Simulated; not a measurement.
**Levels of theory for the phonons of BeC2 (built on the sites of a database entry of BaC2)**

Aim: how much do the phonons of BeC2 (built on the sites of a database entry of BaC2) hang on the functional and the potentials, and what does each cost?

Method: DFT PBEsol, scalar-relativistic, plane waves, PAW, in the first sound run; inputs show where later runs differ.

The structure was built from a prototype and need not be the compound's stable phase.

## Step 1: Starting point

It takes space group I4/mmm (No. 139, tetragonal). The conventional cell has a = 2.717 Å, b = 2.717 Å, c = 4.481 Å, α = 90.00°, β = 90.00°, γ = 90.00°. Nearest to Be lie 10 C at 1.85 to 1.96 Å. Nearest to C lie 1 C at 0.78 Å and 5 Be at 1.85 to 1.96 Å. Farther neighbours are not listed.

## Step 2: Coarse relaxation

The start is far from rest, so a relaxation with loose tolerances brings it close first.

The input, input.yaml:

```yaml
crystal:
  lattice:
    - [-1.35834, 1.35834, 2.24045]
    - [1.35834, -1.35834, 2.24045]
    - [1.35834, 1.35834, -2.24045]
  atoms:
    - { symbol: Be, position: [0.0, 0.0, 0.0] }
    - { symbol: C, position: [0.587008, 0.587008, 0.0] }
    - { symbol: C, position: [0.412992, 0.412992, 0.0] }
kpoints:
  mp_grid: { grid: [10, 10, 10] }
hamiltonian:
  xc: pbesol
scf:
  occupations: { method: gaussian, width: 0.1 }
output:
  forces: true
  stress: true
  eigenvalues: true
relax:
  adjacent_minimum: "off"
  f_tol: 0.05
  max_steps: 80
  cell: { stress_tol: 0.5 }
```

The run is started by

```bash
$ dft run input.yaml --threads 8 --pin off --max-ram 14336MiB --backend cpu --events-out ev --progress --plain --runs-dir out
```

Numbers of over 12 decimals in the logs are rounded to 6 here.

Log:

```text
The last accepted step is kept in <dir> (removed where the run ends without a failure and the disk answers)
Engine: dft, aarch64-unknown-linux-gnu
Pseudopotentials: kind: paw
Pseudopotential: Be, paw, valence charge 2, recommended cutoff 420 eV (normal), Be.paw
Pseudopotential: C, paw, valence charge 4, recommended cutoff 420 eV (normal), C.paw
Functional definition: PBEsol
  exchange = pbesol_x
[...]
F+E_penalty+E_count = -581.04411409 eV   max|allowed force component| = 2.572e-2 eV/Å   (the final SCF, on the basis selected at the relaxed cell)
  cell:  # Å, volume = 30.2633 Å³
    - [-1.800143, 1.800143, 2.334761]
    - [1.800143, -1.800143, 2.334761]
    - [1.800143, 1.800143, -2.334761]
  atoms:
    - { symbol: Be, position: [0, 0, 0] }
    - { symbol: C, position: [0.633920, 0.633920, 0] }
    - { symbol: C, position: [0.366080, 0.366080, 0] }
[key lines of the parts left out:]
SCF converged after 7 iterations
Free energy (F): -581.044114 eV
Fermi energy:    4.961958 eV
P = ⅓ Tr σ = 0.1498 GPa (1.498 kbar)
```

It took 4.4 s on 8 threads of Arm Neoverse V2, shared host; peak memory 0.34 GiB; 25 s of CPU time.

The steps of the relaxation:

| step | energy less that of the first step (eV) | largest force component (eV/Å) | pressure (GPa) | volume (Å³) |
| --- | --- | --- | --- | --- |
| 1 | 0.0000 | 169.6433 | 477.20 | 16.54 |
| 2 | -25.1318 | 5.1694 | 90.26 | 17.09 |
| 3 | -25.6059 | 3.3400 | 65.38 | 18.09 |
| 4 | -26.2386 | 0.2290 | 27.42 | 20.36 |
| 5 | -26.5148 | 1.2231 | 10.77 | 22.32 |
| 6 | -26.6862 | 1.4363 | 3.75 | 24.02 |
| 7 | -26.7614 | 0.0110 | 1.30 | 25.79 |
| 8 | -26.7610 | 0.0004 | -0.36 | 25.99 |
| 9 | -26.7612 | 0.0012 | 0.00 | 25.97 |
| 10* | -26.9997 | 0.1234 | 6.66 | 25.97 |
| 11 | -27.0708 | 0.0135 | 2.79 | 28.00 |
| 12 | -27.0829 | 0.0086 | 0.61 | 29.36 |
| 13 | -27.0823 | 0.0020 | 0.07 | 29.78 |
| 14* | -27.1018 | 0.0143 | 0.46 | 29.78 |
| 15 | -27.1021 | 0.0264 | 0.14 | 30.26 |
| 16* | -27.1033 | 0.0257 | 0.15 | 30.26 |

Relaxation steps marked * repeat the geometry before them on a plane-wave basis chosen anew for their cell, so energy and pressure can jump there.

The run keeps the 16 symmetry operations that it works with, so distortions that break them were not tested.

| cell as run | before | after | change |
| --- | --- | --- | --- |
| a (Å) | 2.951 | 3.454 | +17.0 % |
| b (Å) | 2.951 | 3.454 | +17.0 % |
| c (Å) | 2.951 | 3.454 | +17.0 % |
| α (°) | 125.19 | 117.18 | -6.4 % |
| β (°) | 125.19 | 117.18 | -6.4 % |
| γ (°) | 81.22 | 94.95 | +16.9 % |
| volume (Å³/atom) | 5.51 | 10.09 | +83.0 % |

The atoms that moved most (Å, as changes of fractional coordinates times the final cell):

```csv
atom,dx,dy,dz,length
C2,0.000,0.000,0.219,0.219
C3,0.000,0.000,-0.219,0.219
```

Final coordinates:

```xyz
3
Lattice="-1.8001 1.8001 2.3348 1.8001 -1.8001 2.3348 1.8001 1.8001 -2.3348" Properties=species:S:1:pos:R:3 pbc="T T T"
Be    0.0000    0.0000    0.0000
C     0.0000    0.0000    2.9601
C     0.0000    0.0000    1.7094
```

This step gave:

```yaml
pressure: 0.1498 GPa
gap_on_the_k_mesh: 2.103 eV
volume_per_atom: 10.09 Å³
direct_gap_on_mesh: 2.784 eV
```

In this step the volume went from 5.51 to 10.09 Å³/atom.

## Step 3: Bringing the structure to rest

Harmonic phonons are second derivatives at a point where the forces vanish, and they are wanted at zero stress, so atoms and cell are relaxed first.

The input, input.yaml:

```yaml
crystal:
  lattice:
    - [-1.8001425068, 1.8001425068, 2.3347610551]
    - [1.8001425068, -1.8001425068, 2.3347610551]
    - [1.8001425068, 1.8001425068, -2.3347610551]
  atoms:
    - { symbol: Be, position: [0.0, 0.0, 0.0] }
    - { symbol: C, position: [0.6339204915, 0.6339204915, 0.0] }
    - { symbol: C, position: [0.3660795085, 0.3660795085, 0.0] }
kpoints:
  mp_grid: { grid: [10, 10, 10] }
hamiltonian:
  xc: pbesol
scf:
  occupations: { method: gaussian, width: 0.02 }
output:
  forces: true
  stress: true
  eigenvalues: true
relax:
  adjacent_minimum: "off"
  f_tol: 0.005
  max_steps: 80
  cell: { stress_tol: 0.05 }
```

Log:

```text
[...]
Crystal: 3 atoms, lattice volume = 30.263 Å³
Basis set: ecut = 420 eV, 587 PW (Γ), exchange–correlation on 48×48×48 points (8 copies of the dense FFT grid, shifted against one another)
Bands: 9, of which v1, the nominal top of the filled ones, is band 5 counted from 1 (4 counted from 0)
Symmetry: 16 space group operations
[...]
k-points: 102 of 1000
[...]
--- Band table (eV; the first three rows and the last of 102) ---
[...]
--- Relaxed structure (4 steps of the walk, 4 accepted, 1 SCFs on fresh bases) ---
[...]
cell:  # Å, volume = 30.4048 Å³
    - [-1.804636, 1.804636, 2.334014]
    - [1.804636, -1.804636, 2.334014]
    - [1.804636, 1.804636, -2.334014]
  atoms:
    - { symbol: Be, position: [0, 0, 0] }
    - { symbol: C, position: [0.633979, 0.633979, 0] }
    - { symbol: C, position: [0.366021, 0.366021, 0] }
[key lines of the parts left out:]
SCF converged after 8 iterations
Free energy (F): -581.044216 eV
Fermi energy:    4.921099 eV
P = ⅓ Tr σ = 0.0040 GPa (0.040 kbar)
```

The job ended after 1.6 s (8 threads; peak memory 0.34 GiB; 8.9 s of CPU time).

Relaxation path:

| step | energy less that of the first step (eV) | largest force component (eV/Å) | pressure (GPa) | volume (Å³) |
| --- | --- | --- | --- | --- |
| 1 | 0.0000 | 0.0257 | 0.15 | 30.26 |
| 2 | 0.0001 | 0.0036 | 0.00 | 30.35 |
| 3 | 0.0002 | 0.0129 | 0.01 | 30.40 |
| 4 | 0.0002 | 0.0001 | -0.01 | 30.40 |
| 5* | -0.0001 | 0.0004 | 0.00 | 30.40 |

Relaxation steps marked * repeat the geometry before them on a plane-wave basis chosen anew for their cell, so energy and pressure can jump there.

The run keeps the 16 symmetry operations that it works with, so distortions that break them were not tested.

```csv
"conventional cell, symmetrised",before,after,change
a (Å),3.600,3.609,+0.2 %
b (Å),3.600,3.609,+0.2 %
c (Å),4.670,4.668,-0.0 %
volume (Å³/atom),10.09,10.13,+0.5 %
```

The relaxed structure:

```cif
data_structure
_symmetry_space_group_name_H-M 'P 1'
_symmetry_Int_Tables_number 1
_cell_length_a 3.4585
_cell_length_b 3.4585
_cell_length_c 3.4585
_cell_angle_alpha 117.094
_cell_angle_beta 117.094
_cell_angle_gamma 95.112
_cell_volume 30.40
loop_
_atom_site_label
_atom_site_type_symbol
_atom_site_fract_x
_atom_site_fract_y
_atom_site_fract_z
_atom_site_occupancy
Be1 Be 0.00000 0.00000 0.00000 1
C2 C 0.63398 0.63398 0.00000 1
C3 C 0.36602 0.36602 0.00000 1
```

Numbers from this step:

* pressure: 0.004050 GPa
* gap on the k-mesh: 2.138 eV
* volume per atom: 10.13 Å³
* direct gap on mesh: 2.791 eV

In this step the volume went from 10.09 to 10.13 Å³/atom.

## Step 4: Tight relaxation

Phonons need a cell at rest on their own settings, so the relaxation is repeated with tight tolerances on forces and stress on the k mesh and occupations of the first response run.

The input, input.yaml:

```yaml
crystal:
  lattice:
    - [-1.8046357245, 1.8046357245, 2.3340143364]
    - [1.8046357245, -1.8046357245, 2.3340143364]
    - [1.8046357245, 1.8046357245, -2.3340143364]
  atoms:
    - { symbol: Be, position: [0.0, 0.0, 0.0] }
    - { symbol: C, position: [0.633979294, 0.633979294, 0.0] }
    - { symbol: C, position: [0.366020706, 0.366020706, 0.0] }
kpoints:
  mp_grid: { grid: [12, 12, 12] }
hamiltonian:
  xc: pbesol
scf:
  occupations: { method: fixed }
output:
  forces: true
  stress: true
  eigenvalues: true
relax:
  adjacent_minimum: "off"
  f_tol: 0.001
  max_steps: 60
  cell: { stress_tol: 0.01 }
```

Log:

```text
[...]
Crystal: 3 atoms, lattice volume = 30.405 Å³
Basis set: ecut = 420 eV, 587 PW (Γ), exchange–correlation on 48×48×48 points (8 copies of the dense FFT grid, shifted against one another)
Bands: 9, of which v1, the nominal top of the filled ones, is band 5 counted from 1 (4 counted from 0)
Symmetry: 16 space group operations
[...]
k-points: 163 of 1728
[...]
--- Band table (eV; the first three rows and the last of 163) ---
[...]
--- Relaxed structure (4 steps of the walk, 4 accepted, 1 SCFs on fresh bases) ---
[...]
cell:  # Å, volume = 30.4237 Å³
    - [-1.805273, 1.805273, 2.333817]
    - [1.805273, -1.805273, 2.333817]
    - [1.805273, 1.805273, -2.333817]
  atoms:
    - { symbol: Be, position: [0, 0, 0] }
    - { symbol: C, position: [0.633986, 0.633986, 0] }
    - { symbol: C, position: [0.366014, 0.366014, 0] }
[key lines of the parts left out:]
SCF converged after 5 iterations
Free energy (F): -581.044241 eV
Fermi energy:    3.845052 eV
P = ⅓ Tr σ = 0.0008 GPa (0.008 kbar)
```

The job ended after 1.9 s (8 threads; peak memory 0.37 GiB).

Little changed from the start: no atom moved by 0.005 Å and no cell edge by 0.1 %.

Numbers from this step:

- pressure: 7.80e-4 GPa
- gap on the k-mesh: 2.143 eV
- volume per atom: 10.14 Å³
- direct gap on mesh: 2.792 eV

The largest force component left is 0.22 meV/Å and the pressure is 0.001 GPa, within the tolerances set. The cell now holds 10.14 Å³/atom.

(Continued in part 2 of 4.)

[Logs are printed without paths, hosts, clocks, repeated set-up lines and the standing remarks that a program may print on its own settings, such as how far it seeks lower states.]

[Hosts, paths, dates, database ids (printed as entryN), source tags and the programs' standing remarks are cut or masked in the printed files.]
